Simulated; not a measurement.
# Functionals, potentials and the resistivity of YSn3 (Pm-3m)

Aim: compare λ and ρ(T) of YSn3 (Pm-3m) across functionals, potentials and cells.

Method: DFT PBEsol, scalar-relativistic, plane waves, PAW, in the first sound run; inputs show where later runs differ.

### 1. The structure

The structure is cubic, space group Pm-3m (No. 221). Conventional cell: a = 4.666 Å, b = 4.666 Å, c = 4.666 Å, α = 90.00°, β = 90.00°, γ = 90.00°. Y has 12 Sn at 3.30 Å nearest. Nearest to Sn lie 4 Y at 3.30 Å and 8 Sn at 3.30 Å. Farther neighbours are not listed.

### 2. Relaxing cell and atoms

Lattice constant and positions set the bands and the force constants, so the cell is relaxed first.

input.yaml

```yaml
crystal:
  lattice:
    - [4.666, 0.0, 0.0]
    - [0.0, 4.666, 0.0]
    - [0.0, 0.0, 4.666]
  atoms:
    - { symbol: "Y", position: [0.0, 0.0, 0.0] }
    - { symbol: Sn, position: [0.0, 0.5, 0.5] }
    - { symbol: Sn, position: [0.5, 0.0, 0.5] }
    - { symbol: Sn, position: [0.5, 0.5, 0.0] }
kpoints:
  mp_grid: { grid: [6, 6, 6] }
hamiltonian:
  xc: pbesol
scf:
  occupations: { method: gaussian, width: 0.1 }
output:
  forces: true
  stress: true
  eigenvalues: true
relax:
  adjacent_minimum: "off"
  f_tol: 0.005
  max_steps: 80
  cell: { stress_tol: 0.05 }
```

Command:

```
dft run input.yaml --threads 8 --pin off --max-ram 16384MiB --backend cpu --events-out ev --progress --plain --runs-dir out
```

Numbers of over 12 decimals in the logs are rounded to 6 here.

The log of the run:

```text
[the first part of the log is left out]
  E_aug_tail   = 0.000002  (compensation charges beyond the density's cutoff)
  E_ewald      = -5009.403915
  E_core_change = 1.003292  (= ΣΔE_core)
  E_smearing   = -0.011346  (= −TS)
  E_closure    = 0.000000  (closes the sum)
  Σ components = -21646.417602   (vs F -21646.417602, Δ=0.00e0)
--- Forces (eV/Å), atoms counted from 1 ---
  atom   1  Y      0.00000000     0.00000000     0.00000000
  atom   2  Sn    -0.00000000    -0.00000000    -0.00000000
  atom   3  Sn    -0.00000000     0.00000000     0.00000000
  atom   4  Sn    -0.00000000     0.00000000    -0.00000000
  max |Σ_I F_I| component: 3.00e-29 eV/Å
--- Stress (GPa, compression-positive) ---
       -0.009010      -0.000000      -0.000000
       -0.000000      -0.009010       0.000000
       -0.000000       0.000000      -0.009010
  P = ⅓ Tr σ = -0.0090 GPa (-0.090 kbar)
--- Band table (eV; the first three rows and the last of 20) ---
  k-point 0: bands = ["-30.7550", "-10.8011", "-10.8011", "-10.8011", "-9.2153", "-9.2153", "-9.2153", "-9.2149", "-9.0757", "-9.0757", "-9.0265", "-9.0265", "-9.0254", "-9.0254", "-9.0254", "-8.9188", "-8.9188", "-8.9188", "-8.9003", "1.2959", "7.0706", "7.0706", "9.1870", "9.1870", "9.1870", "13.6188", "13.6188", "13.6188", "13.6475", "14.2462", "14.2462", "14.2462"]
  k-point 1: bands = ["-30.7548", "-10.8139", "-10.8059", "-10.8059", "-9.2127", "-9.2003", "-9.1957", "-9.1957", "-9.0728", "-9.0651", "-9.0351", "-9.0279", "-9.0261", "-9.0195", "-9.0195", "-8.9389", "-8.9389", "-8.9188", "-8.9096", "1.5033", "6.0960", "7.2139", "9.2657", "9.2657", "9.9827", "12.3861", "12.7893", "12.7893", "13.6518", "14.1951", "14.6502", "15.3833"]
  k-point 2: bands = ["-30.7544", "-10.8390", "-10.8155", "-10.8155", "-9.2074", "-9.1642", "-9.1424", "-9.1424", "-9.0689", "-9.0575", "-9.0393", "-9.0331", "-9.0243", "-9.0108", "-9.0108", "-8.9901", "-8.9901", "-8.9337", "-8.9188", "2.0984", "4.6219", "7.5877", "9.4264", "9.4264", "10.9035", "11.2100", "12.1766", "12.1766", "13.7215", "14.2506", "14.6732", "15.3074"]
  k-point 19: bands = ["-30.7530", "-10.8232", "-10.8232", "-10.8232", "-9.1526", "-9.1526", "-9.1526", "-9.1117", "-9.1117", "-9.1117", "-9.1110", "-9.0412", "-9.0412", "-9.0412", "-8.9988", "-8.9988", "-8.9181", "-8.9181", "-8.9181", "5.0298", "5.0298", "5.0298", "7.1564", "8.5898", "8.5898", "8.5898", "13.0664", "14.7511", "14.7511", "15.6092", "15.6092", "15.6092"]
--- Relaxed structure (3 steps of the walk, 3 accepted, 1 SCFs on fresh bases) ---
  F+E_penalty+E_count = -21646.41760169 eV   max|allowed force component| = 2.616e-29 eV/Å   (the final SCF, on the basis selected at the relaxed cell)
  cell:  # Å, volume = 100.5091 Å³
    - [4.649453, 0, 0]
    - [0.0, 4.649453, 0]
    - [0, 0, 4.649453]
  atoms:
    - { symbol: Y, position: [0, 0, 0] }
    - { symbol: Sn, position: [0, 0.5, 0.5] }
    - { symbol: Sn, position: [0.5, 0, 0.5] }
    - { symbol: Sn, position: [0.5, 0.5, 0] }
```

It took 2.2 s on 8 threads of Arm Neoverse V2, shared host; peak memory 0.52 GiB.

The steps of the relaxation:

```csv
step,energy less that of the first step (eV),largest force component (eV/Å),pressure (GPa),volume (Å³)
1,0.0000,0.0000,-0.67,101.59
2,-0.0019,0.0000,0.40,99.88
3,-0.0025,0.0000,-0.01,100.51
4,-0.0023,0.0000,-0.01,100.51
```

The log counts 1 steps on a newly chosen plane-wave basis, not all of them marked here; energy and pressure can jump at such steps.

```csv
"conventional cell, symmetrised",before,after,change
a (Å),4.666,4.649,-0.4 %
b (Å),4.666,4.649,-0.4 %
c (Å),4.666,4.649,-0.4 %
volume (Å³/atom),25.40,25.13,-1.1 %
```

The relaxed structure:

```xyz
4
Lattice="4.6495 0.0000 0.0000 0.0000 4.6495 0.0000 0.0000 0.0000 4.6495" Properties=species:S:1:pos:R:3 pbc="T T T"
Y     0.0000    0.0000    0.0000
Sn    0.0000    2.3247    2.3247
Sn    2.3247    0.0000    2.3247
Sn    2.3247    2.3247    0.0000
```

Numbers from this step:

```
pressure          : -0.009010 GPa
volume per atom   : 25.13 Å³
metallic on mesh  : yes
gap on the k-mesh : 0 eV
```

The largest force is now zero by symmetry and the largest stress component 0.0090 GPa.

### 3. Relaxing tightly for phonons (LDA, PAW)

The cell is relaxed at this level, with tight thresholds.

This step: DFT LDA, scalar-relativistic, plane waves, PAW.

input.yaml

```yaml
crystal:
  lattice:
    - [4.6494530484, 0.0, 0.0]
    - [0.0, 4.6494530484, 0.0]
    - [0.0, 0.0, 4.6494530484]
  atoms:
    - { symbol: "Y", position: [0.0, 0.0, 0.0] }
    - { symbol: Sn, position: [0.0, 0.5, 0.5] }
    - { symbol: Sn, position: [0.5, 0.0, 0.5] }
    - { symbol: Sn, position: [0.5, 0.5, 0.0] }
kpoints:
  mp_grid: { grid: [6, 6, 6] }
hamiltonian:
  xc: lda
scf:
  occupations: { method: methfessel_paxton, width: 0.2 }
output:
  forces: true
  stress: true
  eigenvalues: true
relax:
  adjacent_minimum: "off"
  f_tol: 0.001
  max_steps: 60
  cell: { stress_tol: 0.01 }
```

The log of the run:

```text
[the first part of the log is left out]
  E_aug_tail   = -0.000001  (compensation charges beyond the density's cutoff)
  E_ewald      = -5057.561253
  E_core_change = 1.604281  (= ΣΔE_core)
  E_smearing   = -0.001564  (= −TS)
  E_closure    = 0.000000  (closes the sum)
  Σ components = -21386.193601   (vs F -21386.193601, Δ=0.00e0)
[...]
--- Stress (GPa, compression-positive) ---
       -0.002774      -0.000000       0.000000
       -0.000000      -0.002774      -0.000000
        0.000000      -0.000000      -0.002774
  P = ⅓ Tr σ = -0.0028 GPa (-0.028 kbar)
--- Band table (eV; the first three rows and the last of 20) ---
[...]
--- Relaxed structure (4 steps of the walk, 4 accepted, 1 SCFs on fresh bases) ---
[...]
cell:  # Å, volume = 97.6653 Å³
    - [4.605182, 0, 0]
    - [0, 4.605182, 0]
    - [0, 0, 4.605182]
  atoms:
    - { symbol: Y, position: [0, 0, 0] }
    - { symbol: Sn, position: [0, 0.5, 0.5] }
    - { symbol: Sn, position: [0.5, 0, 0.5] }
    - { symbol: Sn, position: [0.5, 0.5, 0] }
```

It took 2.7 s on 8 threads; peak memory 0.51 GiB.

The steps of the relaxation:

```csv
step,energy less that of the first step (eV),largest force component (eV/Å),pressure (GPa),volume (Å³)
1,0.0000,0.0000,-1.85,100.51
2,-0.0108,0.0000,1.28,95.93
3,-0.0173,0.0000,-0.07,97.76
4,-0.0173,0.0000,0.00,97.67
5,-0.0169,0.0000,0.00,97.67
```

The log counts 1 steps on a newly chosen plane-wave basis, not all of them marked here; energy and pressure can jump at such steps.

```csv
"conventional cell, symmetrised",before,after,change
a (Å),4.649,4.605,-1.0 %
b (Å),4.649,4.605,-1.0 %
c (Å),4.649,4.605,-1.0 %
volume (Å³/atom),25.13,24.42,-2.8 %
```

Final coordinates:

```cif
data_structure
_symmetry_space_group_name_H-M 'P 1'
_symmetry_Int_Tables_number 1
_cell_length_a 4.6052
_cell_length_b 4.6052
_cell_length_c 4.6052
_cell_angle_alpha 90.000
_cell_angle_beta 90.000
_cell_angle_gamma 90.000
_cell_volume 97.67
loop_
_atom_site_label
_atom_site_type_symbol
_atom_site_fract_x
_atom_site_fract_y
_atom_site_fract_z
_atom_site_occupancy
Y1 Y 0.00000 0.00000 0.00000 1
Sn2 Sn 0.00000 0.50000 0.50000 1
Sn3 Sn 0.50000 0.00000 0.50000 1
Sn4 Sn 0.50000 0.50000 0.00000 1
```

Numbers from this step:

```
pressure        : -0.002774 GPa
volume per atom : 24.42 Å³
```

The largest force is now zero by symmetry and the largest stress component 0.0028 GPa, small enough for phonons.

[end of part 1 of 5]

[Logs are printed without paths, hosts, clocks, repeated set-up lines and the standing remarks that a program may print on its own settings, such as how far it seeks lower states.]

[Hosts, paths, dates, database ids (printed as entryN), source tags and the programs' standing remarks are cut or masked in the printed files.]
